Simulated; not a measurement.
# Squeezing and shearing antifluorite-type Li2O, size series (96 atoms), part 3 of 3

Aim: relax antifluorite-type Li2O, size series (96 atoms), then change its volume and shape to read moduli from the stress.

Kohn-Sham DFT, revPBE, PAW (set soft_2), plane waves.

The cell: 32 O and 64 Li. Only the Γ point is sampled.

So far. Step 10 (Stretched by 1 % along x): The relaxation converged after 2 steps, 0 eV below its start, with a largest force component of 0.0024 eV/Å. Step 10 (Stretched by 1 % along x): Stretched by 1 % along x: the energy stands 0.0505 eV above that of the reference, at a pressure of -0.690 GPa.

### 11. Compressed by 1 % along x

The relaxed cell is strained along x alone, which gives the stiffness along x and its coupling to y and z.

Contents of input.yaml:

```yaml
crystal:
  lattice:
    - [9.27789, -7.0e-05, -4.0e-05]
    - [-7.0e-05, 9.3716, 6.0e-05]
    - [-4.0e-05, 6.0e-05, 9.37158]
  atoms:
    [... the 96 atom lines of step 4 ...]
kpoints:
  mp_grid: { grid: [1, 1, 1] }
hamiltonian:
  xc: revpbe
scf:
  occupations: { method: fixed }
output:
  forces: true
  eigenvalues: true
  stress: true
relax:
  f_tol: 0.05
  max_steps: 70
```

Launch:

```console
dft run input.yaml --threads 4 --pin off --max-ram 8192MiB --backend cpu --events-out ev --progress --plain --runs-dir out
```

Numbers of over 12 decimals in the logs are rounded to 6 here.

The log of the run:

```text
[...]
Crystal: 96 atoms, lattice volume = 814.846 Å³
Basis set: ecut = 420 eV, 15879 PW (Γ), exchange–correlation on 128×128×128 points (8 copies of the dense FFT grid, shifted against one another)
Bands: 288, of which v1, the nominal top of the filled ones, is band 192 counted from 1 (191 counted from 0)
Symmetry: 1 space group operations
[...]
k-points: 1
[...]
SCF iter   1: F=—  HF=-31427.800307 eV  |F-HF|=—  |Δ(HF+E_count)|=         —  Δρ=3.63e-3  dr2=1.17e-1  ethr=1.77e-3  ⟨swp⟩=4.0  Hψ=985  notcnv=0  defer=64
[...]
SCF iter   5: F=—  HF=-31427.751281 eV  |F-HF|=—  |Δ(HF+E_count)|=   1.05e-4  Δρ=1.91e-5  dr2=2.70e-6  ethr=2.80e-8  ⟨swp⟩=2.0  Hψ=387  notcnv=0  defer=93
SCF iter   6: F=-31427.751286 eV  HF=-31427.751286 eV  |F-HF|=1.78e-7  |Δ(HF+E_count)|=   5.51e-6  Δρ=9.23e-6  dr2=5.70e-7  ethr=7.03e-10  ⟨swp⟩=19.0  Hψ=1979  notcnv=0
SCF 1 converged in 6 iterations: F = -31427.751286 eV  dr2 = 5.70e-7
[...]
relax step   1: F+E_penalty+E_count = -31427.75128629 eV  Δ(F+E_penalty+E_count) = +0.000e0 eV  max|allowed force component| = 2.572e-3 eV/Å  Δτ_max = 0.0000 Å  (6 SCF iters, dr2 threshold 6.25e-5 eV, accepted)
[...]
SCF iter   3: F=-31427.751287 eV  HF=-31427.751287 eV  |F-HF|=8.20e-8  |Δ(HF+E_count)|=   4.28e-8  Δρ=1.93e-6  dr2=3.20e-8  ethr=2.60e-11  ⟨swp⟩=4.0  Hψ=737  notcnv=0
SCF 2 converged in 3 iterations: F = -31427.751287 eV  dr2 = 3.20e-8
relax step   2: F+E_penalty+E_count = -31427.75128663 eV  Δ(F+E_penalty+E_count) = -3.418e-7 eV  max|allowed force component| = 2.578e-3 eV/Å  Δτ_max = 0.0000 Å  (3 SCF iters, accepted)
SCF converged after 3 iterations
Free energy (F): -31427.751287 eV
[...]
Internal energy: -31427.751287 eV  (E = F + TS)
E sigma→0 (E₀):  -31427.751287 eV
Fermi energy:    2.879591 eV
[...]
Σ components = -31427.751287   (vs F -31427.751287, Δ=0.00e0)
--- Forces (eV/Å), atoms counted from 1 ---
  atom   1  O      0.00018695     0.00126057    -0.00006681
  atom   2  Li     0.00037526    -0.00098407     0.00136932
  atom   3  Li     0.00025360     0.00207789     0.00013524
  atom   4  O     -0.00108394    -0.00030008     0.00017443
[...]
atom  96  Li     0.00076938    -0.00212042    -0.00045937
  max |Σ_I F_I| component: 1.46e-5 eV/Å
--- Stress (GPa, compression-positive) ---
        1.978050       0.000770       0.000434
        0.000770       0.169597      -0.000638
        0.000434      -0.000638       0.169958
  P = ⅓ Tr σ = 0.7725 GPa (7.725 kbar)
--- Band table (eV) ---
[...]
--- Relaxed structure (2 steps of the walk, 2 accepted, 0 SCFs on fresh bases) ---
  F+E_penalty+E_count = -31427.75128663 eV   max|allowed force component| = 2.578e-3 eV/Å
  atoms:
    - { symbol: O, position: [0.99996, 0.999670, 0.999980] }
    - { symbol: Li, position: [0.12495, 0.12471, 0.124880] }
    - { symbol: Li, position: [0.37498, 0.374500, 0.37494] }
    - { symbol: O, position: [0.999950, 0.24968, 0.249980] }
[...]
- { symbol: Li, position: [0.62493, 0.62488, 0.875000] }
```

Wall time 12 s (4 threads of Arm Neoverse V1, shared host); peak memory 0.95 GiB.

The relaxation converged after 2 steps, 1.0e-6 eV below its start, with a largest force component of 0.0026 eV/Å.

Compressed by 1 % along x: the energy stands 0.0617 eV above that of the reference, at a pressure of 0.773 GPa.

### 12. Sheared by 2 % in xy

A shear of the relaxed cell gives the modulus that volume changes can't reach.

input.yaml, the sections that differ from step 11:

```yaml
crystal:
  lattice:
    - [9.37161, 0.09365, -4.0e-05]
    - [0.09365, 9.3716, 6.0e-05]
    - [-4.0e-05, 6.0e-05, 9.37158]
  atoms:
    [... the 96 atom lines of step 4 ...]
# kpoints, hamiltonian, scf, output, relax: as in step 11
```

The log of the run:

```text
[...]
Crystal: 96 atoms, lattice volume = 822.995 Å³
Basis set: ecut = 420 eV, 16073 PW (Γ), exchange–correlation on 128×128×128 points (8 copies of the dense FFT grid, shifted against one another)
Bands: 288, of which v1, the nominal top of the filled ones, is band 192 counted from 1 (191 counted from 0)
Symmetry: 1 space group operations
[...]
k-points: 1
[...]
SCF iter   1: F=—  HF=-31427.803752 eV  |F-HF|=—  |Δ(HF+E_count)|=         —  Δρ=3.63e-3  dr2=1.18e-1  ethr=1.77e-3  ⟨swp⟩=4.0  Hψ=983  notcnv=0  defer=62
[...]
SCF iter   6: F=-31427.755561 eV  HF=-31427.755561 eV  |F-HF|=3.72e-7  |Δ(HF+E_count)|=   5.20e-6  Δρ=1.09e-5  dr2=8.04e-7  ethr=6.88e-10  ⟨swp⟩=19.0  Hψ=2000  notcnv=0
SCF 1 converged in 6 iterations: F = -31427.755561 eV  dr2 = 8.04e-7
[...]
relax step   1: F+E_penalty+E_count = -31427.75556111 eV  Δ(F+E_penalty+E_count) = +0.000e0 eV  max|allowed force component| = 6.524e-3 eV/Å  Δτ_max = 0.0000 Å  (6 SCF iters, dr2 threshold 6.25e-5 eV, accepted)
[...]
SCF iter   3: F=-31427.755562 eV  HF=-31427.755562 eV  |F-HF|=8.62e-8  |Δ(HF+E_count)|=   3.31e-8  Δρ=1.97e-6  dr2=3.36e-8  ethr=2.60e-11  ⟨swp⟩=4.0  Hψ=795  notcnv=0
SCF 2 converged in 3 iterations: F = -31427.755562 eV  dr2 = 3.36e-8
relax step   2: F+E_penalty+E_count = -31427.75556159 eV  Δ(F+E_penalty+E_count) = -4.807e-7 eV  max|allowed force component| = 6.457e-3 eV/Å  Δτ_max = 0.0000 Å  (3 SCF iters, accepted)
SCF converged after 3 iterations
Free energy (F): -31427.755562 eV
[...]
Internal energy: -31427.755562 eV  (E = F + TS)
E sigma→0 (E₀):  -31427.755562 eV
Fermi energy:    2.817891 eV
[...]
--- Forces (eV/Å), atoms counted from 1 ---
  atom   1  O      0.00011645     0.00122938     0.00030080
  atom   2  Li     0.00042113    -0.00094107     0.00637559
  atom   3  Li     0.00005935     0.00200813    -0.00490450
  atom   4  O     -0.00101408    -0.00021519    -0.00051452
  atom   5  Li    -0.00048172    -0.00081195     0.00414740
  atom   6  Li     0.00059579    -0.00223211    -0.00543888
  atom   7  O     -0.00024354     0.00162688     0.00058655
  atom   8  Li     0.00135315     0.00108990     0.00438560
  atom   9  Li     0.00059543    -0.00082832    -0.00639973
  atom  10  O     -0.00125040    -0.00054382    -0.00079984
  atom  11  Li     0.00111643    -0.00157409     0.00532969
  atom  12  Li     0.00226530    -0.00091898    -0.00478689
  atom  13  O     -0.00071608     0.00020551     0.00023785
  atom  14  Li    -0.00121528     0.00007344     0.00578401
[...]
atom  95  Li     0.00088622    -0.00092250     0.00645723
  atom  96  Li     0.00089320    -0.00209782    -0.00547826
  max |Σ_I F_I| component: 1.33e-5 eV/Å
--- Stress (GPa, compression-positive) ---
        0.063801      -1.000162       0.000470
       -1.000162       0.064024      -0.000648
        0.000470      -0.000648       0.040864
  P = ⅓ Tr σ = 0.0562 GPa (0.562 kbar)
--- Band table (eV) ---
[...]
--- Relaxed structure (2 steps of the walk, 2 accepted, 0 SCFs on fresh bases) ---
  F+E_penalty+E_count = -31427.75556159 eV   max|allowed force component| = 6.457e-3 eV/Å
  atoms:
    - { symbol: O, position: [0.999960, 0.999670, 0.99998] }
    - { symbol: Li, position: [0.124950, 0.124710, 0.12488] }
    - { symbol: Li, position: [0.374980, 0.374500, 0.37494] }
    - { symbol: O, position: [0.999950, 0.249680, 0.24998] }
[...]
- { symbol: Li, position: [0.624930, 0.62488, 0.875000] }
```

Elapsed: 13 s, on 4 threads; peak memory 0.96 GiB.

The relaxation converged after 2 steps, 1.0e-6 eV below its start, with a largest force component of 0.0065 eV/Å.

Sheared by 2 % in xy: the energy stands 0.0574 eV above that of the reference, at a pressure of 0.0562 GPa.

### 13. Pressure against volume

Atoms are relaxed at each volume, in the scaled cell.

| volume change (%) | volume (Å³/atom) | energy change (meV/atom) | pressure (GPa) | largest move on relaxing (Å) | bonds | gap (eV) |
| --- | --- | --- | --- | --- | --- | --- |
| -10 | 7.716 | 23.47 | 9.44 | 0.00 | 256 | 5.22 |
| -6 | 8.059 | 7.82 | 5.13 | 0.00 | 256 | 5.13 |
| -3 | 8.317 | 2.06 | 2.39 | 0.00 | 256 | 5.07 |
| +0 | 8.574 | 0.00 | 0.02 | - | 256 | 5.01 |
| +3 | 8.831 | 1.57 | -2.01 | 0.00 | 256 | 4.82 |
| +6 | 9.088 | 6.32 | -3.78 | 0.00 | 256 | 4.63 |

### 14. Uniaxial strain and shear

Stress (GPa, compression positive) less that of the relaxed cell, atoms relaxed:

| strain | xx | yy | zz | xy | energy change (meV/atom) |
| --- | --- | --- | --- | --- | --- |
| stretched by 1 % along x | -1.901 | -0.120 | -0.120 | 0.000 | 0.53 |
| compressed by 1 % along x | 1.955 | 0.146 | 0.146 | 0.000 | 0.64 |
| sheared by 2 % in xy | 0.041 | 0.041 | 0.017 | -1.001 | 0.60 |

### 15. Outcome

The bulk modulus, from the slope of pressure against ln V over the three points nearest the relaxed volume, is 73.3 GPa; a quadratic over all points gives a pressure derivative of about 4.1. The gap goes from 5.22 eV at the smallest volume to 4.63 eV at the largest, -3.4 eV per unit of ln V by a straight line, on the run's k-points. In the Cartesian axes of the cell, finite differences give C11 = 193, C12 = 13.3, C13 = 13.3 and C66 = 50.0 GPa (the shear of 2 % is the engineering strain, εxy = 0.01). The mean of C11, C12 and C13, which equals the bulk modulus in a cubic or isotropic solid, is 73.1 GPa: it agrees with the bulk modulus within 10 %.

**Limits.** Strains are finite and relaxations stop at the force tolerance of the input, which can leave moduli too stiff; they are those of a static cell at zero temperature. Volumes are changed with the cell's shape held, so in an anisotropic solid the modulus lies over the one under free hydrostatic load. The program notes that the SCF threshold of the relaxations is loose for the stress.

The DFT runs together took 2.5 min of wall time.

[Logs are printed without paths, hosts, clocks, repeated set-up lines and the standing remarks that a program may print on its own settings, such as how far it seeks lower states.]

[Hosts, paths, dates, database ids (printed as entryN), source tags and the programs' standing remarks are cut or masked in the printed files.]
